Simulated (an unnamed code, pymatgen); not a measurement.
**An unknown phase: cell and symmetry from its lines**

The list is the powder pattern of one crystalline phase, taken with Cu Kα1 X-rays, λ = 1.54056 Å. Its formula is ZnCu2Se4.

Calculated pattern (pymatgen): kinematic powder X-ray diffraction, neutral independent atoms without anomalous dispersion, Lorentz-polarisation factor of an unpolarised beam without monochromator, no thermal factor. Listed are lines of intensity 1 or more between 5° and 45°.

```
2θ (°)   d (Å)      I
15.425  5.7397    5.3
16.383  5.4060    4.3
16.866  5.2525    9.8
24.428  3.6410    8.9
26.661  3.3408    1.5
27.156  3.2810    5.1
28.050  3.1784    4.5
29.682  3.0073    6.9
31.139  2.8698   27.6
31.213  2.8632  100.0
32.212  2.7766   34.1
33.114  2.7030   51.6
34.112  2.6262    4.6
34.466  2.6000   16.5
37.282  2.4099    6.1
42.604  2.1203   17.9
42.749  2.1135    3.3
43.047  2.0995   53.7
43.283  2.0886    8.8
44.565  2.0315   48.0
```

**Task.** Index the lines, give the cell and say what the absences tell of the space group.

The lines index on monoclinic axes, where 1/d² = h²a*² + k²b*² + l²c*² + 2hl a*c* cos β*. Least squares over the listed lines gives a*² = 0.009062, b*² = 0.066374, c*² = 0.030354 and 2a*c* cos β* = 0.016192 Å⁻².

| 2θ (°) | 1/d² obs | hkl | 1/d² calc |
| --- | --- | --- | --- |
| 15.425 | 0.03035 | 001 | 0.03035 |
| 16.383 | 0.03422 | 2 0 -1 | 0.03422 |
| 16.866 | 0.03625 | 200 | 0.03625 |
| 24.428 | 0.07544 | 110 | 0.07544 |
| 26.661 | 0.08960 | 1 1 -1 | 0.08960 |
| 27.156 | 0.09289 | 2 0 -2 | 0.09290 |
| 28.050 | 0.09899 | 201 | 0.09899 |
| 29.682 | 0.11057 | 4 0 -1 | 0.11057 |
| 31.139 | 0.12142 | 002 | 0.12142 |
| 31.213 | 0.12198 | 111 | 0.12198 |
| 32.212 | 0.12971 | 3 1 -1 | 0.12971 |
| 33.114 | 0.13687 | 4 0 -2 | 0.13687 |
| 34.112 | 0.14499 | 400 | 0.14499 |
| 34.466 | 0.14793 | 310 | 0.14793 |
| 37.282 | 0.17219 | 3 1 -2 | 0.17219 |
| 42.604 | 0.22243 | 202 | 0.22243 |
| 42.749 | 0.22388 | 4 0 -3 | 0.22387 |
| 43.047 | 0.22686 | 311 | 0.22686 |
| 43.283 | 0.22923 | 112 | 0.22924 |
| 44.565 | 0.24231 | 5 1 -1 | 0.24231 |

Cell: a = 12.0365 Å, b = 3.8815 Å, c = 6.5765 Å, β = 119.22°; volume 268.2 Å³. Other choices of a and c in the same plane describe the same lattice.

All indices obey h+k=2n, so the lattice is C-centred (C). The space group sets no further condition on zones or rows. Absences alone leave C2, Cm and C2/m; intensities must choose among them.

In the model, 2 formula units of ZnCu2Se4 fill the cell, 19.2 Å³ a site, density 6.30 g/cm³.

The structure behind the pattern is ZnCu₂Se₄ in C2/m (no. 12):

| site | atom | x | y | z |
| --- | --- | --- | --- | --- |
| 4i | Se | 0.6347 | 0 | 0.9731 |
| 4i | Se | 0.8832 | 0 | 0.5338 |
| 2a | Zn | 0 | 0 | 0 |
| 4i | Cu | 0.7340 | 0 | 0.7174 |

A made-up structure: cell and coordinates come from a PBE relaxation of a made-up starting structure.

Measured cost of the runs behind these results (ZnCu2Se4), all on 4 threads of Intel Xeon Platinum 8488C (Sapphire Rapids), shared host:

| program | run | level | atoms | k-mesh | cutoff | wall time |
| --- | --- | --- | --- | --- | --- | --- |
| pymatgen | X-ray powder pattern | – | – | – | – | 1.3 s |
| unnamed code | cell relaxation | PBE, spin-polarised | 7 | 8×8×5 | 420 eV | 2.4 min |

[Logs are printed without paths, hosts, clocks, repeated set-up lines and the standing remarks that a program may print on its own settings, such as how far it seeks lower states.]

[A formula made up here can match a known compound.]
